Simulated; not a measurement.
Computed results, one entry a study.

```json
{"subject": "Quasiparticle gap of SiO (puckered monolayer (GeS type))", "lattice_ang": [[4.509, -0.0, -0.0], [-0.0, 2.6859, -0.0], [0.0, 0.0, 27.4]], "atoms": [["Si", 0.191, 1.0, 0.5381], ["O", 0.409, 0.5, 0.5101], ["Si", 0.691, 0.5, 0.4619], ["O", 0.909, 0.0, 0.4899]], "method": "DFT, PBE, plane waves, PAW; PAW set soft_1 (and 1 further level or step)", "program": "unnamed code", "settings_of_one_run": "cutoff 420 eV, 4×8×1 k-mesh, smearing width 0.02 eV, PAW set soft 1", "cost": "2 runs, 11 min in all on 4 threads of Arm Neoverse V1, shared host (the runs of this entry)", "notes": "The program’s warnings: xc potential rough in thin density. The structure was relaxed with PBE. The mesh in the plane is coarse for a sheet; gap and any exciton binding can still move on denser ones.", "results": {"pbe_gap": "1.41 eV, indirect (only 20 meV under the direct gap)", "g0w0_gap_on_the_mesh": "2.55 eV, from k = (0.000, -0.500, 0.000) to k = (0.000, -0.500, 0.000)", "g0w0_gap_over_the_zone_rigid_shift": "2.50 eV", "gw_settings": "4×6×1 mesh, 643 empty bands, screening to 90 eV, PAW set soft_1 files", "known_limits": "not at the basis limit; coarse mesh for a sheet"}}
```

[Paths, hosts, dates, memory and timing lines, banners, echoed tables and standing remarks are left out of the program output.]

[Logs are printed without paths, hosts, clocks, repeated set-up lines and the standing remarks that a program may print on its own settings, such as how far it seeks lower states.]

[Runs of the session that timed out or met a known fault of the program may be left out.]

[Cells called generated may have been cut or substituted from an entry of the Crystallography Open Database or the Materials Project.]

[Hosts, paths, dates, database ids (printed as entryN), source tags and the programs' standing remarks are cut or masked in the printed files.]
